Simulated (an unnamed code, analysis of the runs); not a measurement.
# Scatterers in a B chain started as a zigzag, part 3 of 3

Which defect blocks the current most, and in which spin?

unnamed code; DFT LDA, plane waves, PAW; relaxation of a chain's period (the session's first sound run).

So far. Step 3 (The wire at its relaxed period): At the computed energy nearest the Fermi level there are 2 channels a spin, and the thermal average gives 2.00 G₀. Step 4 (Relaxing the junction): The largest force component on a free atom ends at 0.025 eV/Å, under the limit of 0.03. H ends nearest to B at 1.26 Å.

## 5. Transmission

This step: DFT LDA, plane waves, PAW; transmission of a junction in a chain (unnamed code).

The cell is now read as a scatterer between two semi-infinite leads, named by two sites one period apart. The scattering states in its self-consistent potential are matched to the leads' states at each energy. One point across is taken, as for a wire in vacuum.

Contents of input.yaml:

```yaml
crystal:
  lattice:
    - [9.0, 0.0, 0.0]
    - [0.0, 7.5, 0.0]
    - [0.0, 0.0, 27.7071587659]
  atoms:
    - { symbol: B, position: [0.5, 0.5, -1.0e-10] }
    - { symbol: B, position: [0.5, 0.5, 0.0555555559] }
    - { symbol: B, position: [0.5, 0.5, 0.1111111109] }
    - { symbol: B, position: [0.5, 0.5, 0.1666666669] }
    - { symbol: B, position: [0.5, 0.5, 0.2222222219] }
    - { symbol: B, position: [0.5, 0.5, 0.2777777779] }
    - { symbol: B, position: [0.5, 0.4928870602, 0.3331051061] }
    - { symbol: B, position: [0.5, 0.4742988417, 0.3891498723] }
    - { symbol: B, position: [0.5, 0.476274999, 0.4445001047] }
    - { symbol: B, position: [0.5, 0.4720638964, 0.4998347726] }
    - { symbol: B, position: [0.5, 0.489200687, 0.5559181016] }
    - { symbol: B, position: [0.5, 0.496880546, 0.6112416166] }
    - { symbol: B, position: [0.5, 0.5, 0.6666666669] }
    - { symbol: B, position: [0.5, 0.5, 0.7222222219] }
    - { symbol: B, position: [0.5, 0.5, 0.7777777779] }
    - { symbol: B, position: [0.5, 0.5, 0.8333333329] }
    - { symbol: B, position: [0.5, 0.5, 0.8888888889] }
    - { symbol: B, position: [0.5, 0.5, 0.9444444444] }
    - { symbol: H, position: [0.5, 0.6441462129, 0.4447917405] }
kpoints:
  mp_grid: { grid: [1, 1, 5] }
scf:
  occupations: { method: fermi_dirac, width: 0.05 }
hamiltonian:
  xc: lda
output:
  transmission:
    e_range: [-2, 2]
    de: 0.035
    kmesh: [1, 1]
    reduced_basis: true
    leads: [[16, 0]]
  dos: { projected: true, e_range: [-4, 3] }
  write_potential: true
  write_density: true
  volumetric_format: npy
  elf: true
```

Run with:

```bash
> dft run input.yaml --threads 4 --pin off --max-ram 8192MiB --backend cpu --events-out ev --progress --plain --runs-dir out
```

Numbers of over 12 decimals in the logs are rounded to 6 here.

What it wrote:

```text
[...]
Crystal: 19 atoms, lattice volume = 1870.233 Å³
Basis set: ecut = 420 eV, 36591 PW (Γ)
Bands: 47, of which v1, the nominal top of the filled ones, is band 28 counted from 1 (27 counted from 0)
Symmetry: 2 space group operations
[...]
k-points: 3 of 5 (time reversal used)
[...]
SCF iter   1: F=—  HF=-2675.386409 eV  |F-HF|=—  |Δ(HF+E_count)|=         —  Δρ=4.31e-3  dr2=7.97e-1  ethr=1.77e-3  ⟨swp⟩=13.0  Hψ=907  notcnv=0  defer=16
[...]
SCF iter   8: F=-2675.352303 eV  HF=-2675.352303 eV  |F-HF|=1.39e-8  |Δ(HF+E_count)|=   5.66e-8  Δρ=7.77e-7  dr2=3.01e-8  ethr=1.82e-10  ⟨swp⟩=19.0  Hψ=770  notcnv=0
SCF 1 converged in 8 iterations: F = -2675.352303 eV  dr2 = 3.01e-8
[...]
transmission: 35 of 210 steps passed
transmission: 70 of 210 steps passed
[...]
transmission: 210 of 210 steps passed
WARN: The output density's exchange-correlation potential varies sharply where the density is thin. Do not read a vacuum level from v_tot or v_xc, or from such a field of the output density. On a cell that repeats whose density bears no net charge and no dipole along the vacuum's axis use v_es (v_loc + v_h of the components); under efield.dipole_correction with no amplitude use v_es + v_field, which holds any externa [...]
SCF converged after 8 iterations
Free energy (F): -2675.352303 eV
[...]
Internal energy: -2675.282213 eV  (E = F + TS)
E sigma→0 (E₀):  -2675.317258 eV
Entropy (-TS):   -0.070090 eV (-3.689 meV/atom)
Fermi energy:    -4.925472 eV
[...]
--- Band table (eV) ---
  k-point 0: bands = [... 24 lower, -5.3570, -5.1661, -5.1615, -5.1508, -4.5294, -4.2563, -4.2349, -4.2177, ... 15 higher]
  k-point 1: bands = [... 24 lower, -5.4013, -5.2999, -5.1004, -5.0019, -4.6209, -4.4420, -4.1530, -3.9958, ... 15 higher]
  k-point 2: bands = [... 24 lower, -5.4596, -5.4248, -4.9958, -4.8315, -4.7526, -4.6419, -3.9940, -3.7511, ... 15 higher]
--- Transmission ---
  basis      : 595 plane waves across, 35 finite elements along
  points     : 1, standing for a mesh of 1 x 1
[...]
crystal 0  : B2, at the sites [16, 0], period 3.0786 Å, over 18.47 Å; its Hamiltonian steps by up to 50.6 meV: too much for a lead, lay more layers or, if its atoms are ordered, name the step of that order
[...]
filled         : 10.5 meV over the level at which it is neutral
    channels       : 2.000000e0 a spin
[...]
junction   : crystal 0 to crystal 0, -0.19 to 24.43 Å
    transmission   : 1.569774e0 a spin
    error estimate : 2.711936e-4 a spin from the reduction of the transverse basis, at the most 4.084559e-4 at -0.705000 eV
    conductance    : 1.7990e14 S/m² at 300 K (1.7988e14 on every other energy)
    error estimate : 0.0 % from the energy spacing and 0.0 % from band edges of the leads and from resonances (wavevectors taken as independent; lower de), 0.0 % from the reduction of the transverse basis, 0.8 % from the steps of its leads' Hamiltonians or their offsets (lay more layers), 0.1 % from the distance to neutral
    resistance     : 1.2028e-3 Ω µm² beyond half of each lead's own
```

Run time: 34 s. Hardware: 4 threads of Intel Xeon Platinum 8259CL at 2.50GHz (Skylake/Cascade Lake), shared host; peak memory 1.7 GiB; 2 min of CPU time.

This step gave:

```yaml
energy_at_zero_smearing: -2675.3173 eV
transmission_at_the_energy_nearest_the_fermi_level_one_spin: 1.570
step_of_the_lead_s_hamiltonian: 50.6 meV
conductance_of_the_junction: 1.567 G₀
```

The transmission, one spin by energy, zero at the Fermi level:

```
energy (eV)  transmission, one spin
      -2.00                       0
      -1.90                       0
      -1.79                       0
      -1.69                       0
      -1.58                       0
      -1.48                       0
      -1.37                       0
      -1.23                       0
      -1.12                       0
      -1.02                       0
      -0.92                   0.428
      -0.81                   0.944
      -0.70                    1.15
      -0.60                    1.21
      -0.49                    1.25
      -0.39                    1.33
      -0.28                    1.42
      -0.18                    1.50
      -0.07                    1.56
      -0.01                    1.57
       0.03                    1.57
       0.07                    1.57
       0.17                    1.55
       0.28                    1.53
       0.38                    1.51
       0.48                    1.49
       0.59                    1.48
       0.69                    1.48
       0.80                    1.49
       0.91                    1.49
       1.01                    1.51
       1.11                    1.52
       1.22                    1.53
       1.36                    1.55
       1.47                    1.56
       1.57                    1.56
       1.68                    1.56
       1.78                    1.57
       1.89                    1.57
       1.99                    1.57
```

Open channels of the lead, one spin against energy, zero at the Fermi level:

```
energy (eV)  open channels of the lead, one spin
     -0.985                                    0
     -0.810                                    2
     -0.600                                    2
     -0.390                                    2
     -0.215                                    2
     -0.005                                    2
      0.205                                    2
      0.415                                    2
      0.590                                    2
      0.800                                    2
      1.010                                    2
      1.185                                    2
      1.395                                    2
      1.605                                    2
      1.815                                    2
```

Projected DOS an atom over height of the atomic layer and energy from the Fermi level.  broadened by a Gaussian of 0.15 eV, since few k-points sample the long cell.

Values in states/eV, 12 rows by 16 columns, each cell a mean:
```
0.37 0.34 0.31 0.36 0.30 0.36 0.17 0.34 0.33 0.30 0.38 0.30 0.37 0.29 0.39 0.27
0.46 0.31 0.48 0.37 0.40 0.42 0.19 0.36 0.48 0.32 0.46 0.39 0.38 0.49 0.31 0.47
0.37 0.50 0.46 0.36 0.52 0.46 0.19 0.36 0.58 0.39 0.40 0.51 0.42 0.40 0.51 0.44
0.64 0.59 0.47 0.57 0.76 0.58 0.21 0.43 0.79 0.64 0.46 0.54 0.64 0.59 0.52 0.55
0.85 0.92 1.06 1.07 0.92 0.62 0.27 0.48 0.85 1.05 1.08 0.97 0.87 0.91 0.99 0.95
0.73 0.74 0.70 0.61 0.57 0.61 0.38 0.59 0.58 0.59 0.67 0.74 0.74 0.73 0.74 0.73
0.01 0.01 0.01 0.01 0.01 0.02 0.01 0.02 0.01 0.01 0.01 0.01 0.01 0.01 0.01 0.01
0.01 0.01 0.01 0.01 0.01 0.02 0.04 0.03 0.01 0.01 0.01 0.01 0.01 0.01 0.01 0.01
0.38 0.37 0.36 0.37 0.37 0.70 0.95 0.89 0.37 0.37 0.36 0.36 0.38 0.38 0.37 0.38
0.41 0.41 0.41 0.41 0.39 0.47 0.44 0.50 0.38 0.40 0.42 0.41 0.41 0.40 0.39 0.40
0.27 0.26 0.29 0.30 0.26 0.26 0.22 0.27 0.24 0.29 0.30 0.26 0.26 0.28 0.29 0.28
0.28 0.22 0.21 0.26 0.24 0.20 0.16 0.20 0.21 0.27 0.23 0.20 0.26 0.25 0.20 0.23
```
Columns: height of the atomic layer (Å) from 1.54 to 27.7; rows upwards: energy from the Fermi level (eV) from -3.98 to 1.47.

ELF in the cb plane at fractional x = 0.500, with atoms of B and H within 0.2 Å of it. It is the smooth field of the valence electrons, not physical close to the nuclei.

Values, 11 rows by 16 columns, each cell a mean:
```
0.00 0.00 0.00 0.00 0.00 0.00 0.00 0.01 0.02 0.00 0.00 0.00 0.00 0.00 0.00 0.00
0.03 0.03 0.05 0.06 0.06 0.02 0.01 0.18 0.41 0.03 0.01 0.03 0.06 0.06 0.04 0.03
0.16 0.19 0.24 0.25 0.26 0.12 0.05 0.55 0.90 0.17 0.07 0.18 0.25 0.26 0.19 0.18
0.45 0.55 0.57 0.54 0.62 0.41 0.25 0.70 0.97 0.33 0.36 0.47 0.56 0.62 0.49 0.53
0.52 0.77 0.68 0.56 0.83 0.59 0.54 0.73 0.83 0.49 0.77 0.57 0.66 0.81 0.54 0.70
0.40 0.75 0.60 0.40 0.81 0.52 0.45 0.79 0.41 0.47 0.85 0.40 0.57 0.77 0.40 0.65
0.56 0.75 0.70 0.62 0.78 0.63 0.50 0.87 0.68 0.61 0.76 0.56 0.70 0.78 0.58 0.70
0.36 0.44 0.47 0.46 0.50 0.38 0.35 0.64 0.62 0.49 0.41 0.41 0.51 0.51 0.40 0.41
0.10 0.12 0.16 0.18 0.18 0.10 0.08 0.19 0.21 0.13 0.09 0.14 0.20 0.19 0.13 0.11
0.01 0.02 0.03 0.04 0.03 0.01 0.01 0.02 0.02 0.01 0.01 0.02 0.04 0.04 0.02 0.02
0.00 0.00 0.00 0.00 0.00 0.00 0.00 0.00 0.00 0.00 0.00 0.00 0.00 0.00 0.00 0.00
```
Columns run along c (16.0 Å, from fractional 0.16 to 0.73 of the cell), rows up along b (7.5 Å). Atoms in or near the plane, at fractional coordinates: B at (0.17, 0.50), B at (0.22, 0.50), B at (0.28, 0.50), B at (0.33, 0.49), B at (0.39, 0.47), B at (0.44, 0.48), B at (0.50, 0.47), B at (0.56, 0.49), B at (0.61, 0.50), B at (0.67, 0.50), B at (0.72, 0.50), H at (0.44, 0.64).

Electrostatic potential energy in the cb plane at fractional x = 0.500, with atoms of B and H within 0.2 Å of it. With pseudopotentials it is smooth inside the atoms' cores, unlike the true potential.

Values in eV, 11 rows by 16 columns, each cell a mean:
```
  1   1   1   1   1   1   1   1   1   1   1   1   1   1   1   1
  1   1   1   1   1   1   1   0   0   1   1   1   1   1   1   1
  1   1   1   1   1   1   0   0  -2   0   1   1   1   1   1   1
 -2  -1  -1  -1  -1  -1  -1  -4 -22  -1  -1  -1  -1  -1  -1  -1
-25 -16 -19 -24 -13 -18 -13 -10 -20 -12  -9 -19 -18 -14 -25 -18
-51 -33 -38 -50 -33 -42 -47 -32 -46 -43 -32 -50 -39 -33 -51 -36
-13  -9 -10 -13  -9 -14 -23 -13 -20 -22 -14 -17 -11  -9 -13 -10
  0   0   0   0   0  -1  -2   0   0  -1  -1  -1   0   0   0   0
  1   1   1   1   1   1   1   1   1   1   1   1   1   1   1   1
  1   1   1   1   1   1   1   1   1   1   1   1   1   1   1   1
  1   1   1   1   1   1   1   1   1   1   1   1   1   1   1   1
```
Columns run along c (16.0 Å, from fractional 0.16 to 0.73 of the cell; values clipped at the 3rd and 97th percentile), rows up along b (7.5 Å). Atoms in or near the plane, at fractional coordinates: B at (0.17, 0.50), B at (0.22, 0.50), B at (0.28, 0.50), B at (0.33, 0.49), B at (0.39, 0.47), B at (0.44, 0.48), B at (0.50, 0.47), B at (0.56, 0.49), B at (0.61, 0.50), B at (0.67, 0.50), B at (0.72, 0.50), H at (0.44, 0.64).

Valence density in the cb plane at fractional x = 0.500, with atoms of B and H within 0.2 Å of it. It is the smooth field of the valence electrons, not physical close to the nuclei.

Values in e/Å³, 11 rows by 16 columns, each cell a mean:
```
0.0 0.0 0.0 0.0 0.0 0.0 0.0 0.0 0.0 0.0 0.0 0.0 0.0 0.0 0.0 0.0
0.0 0.0 0.0 0.0 0.0 0.0 0.0 0.0 0.0 0.0 0.0 0.0 0.0 0.0 0.0 0.0
0.0 0.0 0.0 0.0 0.0 0.0 0.0 0.0 0.1 0.0 0.0 0.0 0.0 0.0 0.0 0.0
0.1 0.1 0.1 0.1 0.1 0.1 0.1 0.2 0.6 0.1 0.1 0.1 0.1 0.1 0.1 0.1
0.5 0.6 0.5 0.5 0.6 0.4 0.4 0.5 0.8 0.3 0.4 0.4 0.5 0.6 0.5 0.5
0.7 1.0 0.9 0.7 1.1 0.8 0.8 1.1 0.8 0.8 1.1 0.8 0.9 1.0 0.7 0.9
0.3 0.4 0.4 0.4 0.4 0.4 0.4 0.6 0.6 0.5 0.5 0.4 0.4 0.4 0.3 0.4
0.1 0.1 0.1 0.1 0.1 0.1 0.1 0.1 0.1 0.1 0.1 0.1 0.1 0.1 0.1 0.1
0.0 0.0 0.0 0.0 0.0 0.0 0.0 0.0 0.0 0.0 0.0 0.0 0.0 0.0 0.0 0.0
0.0 0.0 0.0 0.0 0.0 0.0 0.0 0.0 0.0 0.0 0.0 0.0 0.0 0.0 0.0 0.0
0.0 0.0 0.0 0.0 0.0 0.0 0.0 0.0 0.0 0.0 0.0 0.0 0.0 0.0 0.0 0.0
```
Columns run along c (16.0 Å, from fractional 0.16 to 0.73 of the cell), rows up along b (7.5 Å). Atoms in or near the plane, at fractional coordinates: B at (0.17, 0.50), B at (0.22, 0.50), B at (0.28, 0.50), B at (0.33, 0.49), B at (0.39, 0.47), B at (0.44, 0.48), B at (0.50, 0.47), B at (0.56, 0.49), B at (0.61, 0.50), B at (0.67, 0.50), B at (0.72, 0.50), H at (0.44, 0.64).

By hand: the program gives 1.7990 × 10^14 S/m² over the cell's cross-section of 67.50 Å² = 6.750 × 10^-19 m², so one cell conducts 1.214 × 10^-4 S. Divided by G0 = 2e²/h = 7.748 × 10^-5 S this is 1.57 G0, a resistance of 8.24 kΩ.

The conductance is 1.57 G₀, with 2 channels a spin open in the lead. The lead's Hamiltonian steps by 50.6 meV, which the program calls too much for a lead.

## 6. Landauer integrals

This step: Landauer integrals over the computed T(E), interpolated linearly between its energies (analysis of the runs above).

Conductance and thermopower are moments of T(E) over the thermal window; sliding the window along E stands for a gate that leaves T(E) rigid.

This step gave:

```yaml
conductance_at_300_k_interpolated_from_t_e: 1.567 G₀
thermopower_at_300_k: -0.4779 μV/K
lorenz_number_over_l0: 0.9935
```

T(E) held rigid; rough near sharp steps of T(E). The conductance at 300 K by shift of the leads' level:

shift of the leads' level (eV), log10 conductance at 300 K (G₀) and a bar from the least value:
```
    -1.05       -2.0 
    -1.00       -1.2 ##########
    -0.90       -0.3 #######################
    -0.85       -0.1 ##########################
    -0.75        0.0 ############################
    -0.70        0.1 ############################
    -0.60        0.1 ############################
    -0.55        0.1 #############################
    -0.45        0.1 #############################
    -0.40        0.1 #############################
    -0.30        0.1 #############################
    -0.25        0.2 ##############################
    -0.15        0.2 ##############################
    -0.10        0.2 ##############################
    -0.05        0.2 ##############################
     0.05        0.2 ##############################
     0.10        0.2 ##############################
     0.20        0.2 ##############################
     0.25        0.2 ##############################
     0.35        0.2 ##############################
     0.40        0.2 ##############################
     0.50        0.2 ##############################
     0.55        0.2 ##############################
     0.65        0.2 ##############################
     0.70        0.2 ##############################
     0.75        0.2 ##############################
     0.85        0.2 ##############################
     0.90        0.2 ##############################
     1.00        0.2 ##############################
     1.05        0.2 ##############################
     1.15        0.2 ##############################
     1.20        0.2 ##############################
     1.30        0.2 ##############################
     1.35        0.2 ##############################
     1.45        0.2 ##############################
     1.50        0.2 ##############################
     1.60        0.2 ##############################
     1.65        0.2 ##############################
```

T(E) held rigid; rough near sharp steps of T(E). The thermopower at 300 K by shift of the leads' level:

shift of the leads' level (eV), thermopower at 300 K (μV/K) and a bar from the least value:
```
    -1.05       -408 
    -0.95       -145 ###################
    -0.85        -43 ###########################
    -0.75        -13 #############################
    -0.70         -7 #############################
    -0.60         -3 ##############################
    -0.50         -3 ##############################
    -0.40         -4 ##############################
    -0.30         -4 ##############################
    -0.20         -3 ##############################
    -0.10         -2 ##############################
    -0.05         -1 ##############################
     0.05          0 ##############################
     0.15          1 ##############################
     0.25          1 ##############################
     0.35          1 ##############################
     0.45          1 ##############################
     0.55          0 ##############################
     0.65          0 ##############################
     0.70          0 ##############################
     0.80          0 ##############################
     0.90          0 ##############################
     1.00         -1 ##############################
     1.10         -1 ##############################
     1.20         -1 ##############################
     1.30          0 ##############################
     1.35          0 ##############################
     1.45          0 ##############################
     1.55          0 ##############################
     1.65          0 ##############################
```

The two levels move by half the bias each and T(E) is held rigid. Table of current from the zero-bias T(E) by bias:

```
bias (V)  current from the zero-bias T(E) (μA)
   0.000                                     0
   0.100                                  12.1
   0.200                                  24.2
   0.300                                  36.2
   0.400                                  48.0
   0.500                                  59.7
   0.600                                  71.1
   0.700                                  82.4
   0.800                                  93.4
   0.900                                   104
   1.000                                   115
   1.100                                   126
   1.200                                   136
   1.300                                   146
   1.400                                   157
   1.500                                   167
   1.600                                   176
   1.700                                   185
   1.800                                   194
   1.900                                   201
   2.000                                   207
```

By hand, Mott's formula: S = −(π²k²T/3e) d ln T/dE, and π²k²T/3e = 7.33 μV/K × eV at 300 K. The computed T is 1.56 at -0.075 eV and 1.57 at +0.065 eV, so d ln T/dE ≈ 0.0691 per eV and S ≈ -0.507 μV/K, against -0.478 from the integrals.

The thermopower is -0.478 μV/K. The Lorenz ratio is 0.99, where the Wiedemann-Franz law gives 1. Moving the level by up to 0.1 eV either way gives -1.9 to 0.52 μV/K.

## 7. Outcome

| Property | Result |
| --- | --- |
| conductance of the perfect wire | 2.00 G₀ |
| conductance, H placed at the side, top site | 1.57 G₀ |
| thermopower, H placed at the side, top site | -0.478 μV/K |

What this shows: Summed over the computed window, 71 % of the lead's open channels pass the defect; the conductance at 300 K is 1.57 G₀. With H placed at the side, top site, 78 % of the conductance of that run's own lead (2.00 G₀) is left. Transport is coherent and elastic here: the atoms are frozen, so scattering by vibrations plays no part. Adsorbates are named by the site where they were placed; the distances after each relaxation show where they ended. In 1 run the program finds the step of the lead's Hamiltonian too large, so longer leads may change the transmission. A cell with an odd number of electrons ran without spin; a level of the scatterer near the Fermi level could split if spin were allowed.

[Logs are printed without paths, hosts, clocks, repeated set-up lines and the standing remarks that a program may print on its own settings, such as how far it seeks lower states.]

[Hosts, paths, dates, database ids (printed as entryN), source tags and the programs' standing remarks are cut or masked in the printed files.]
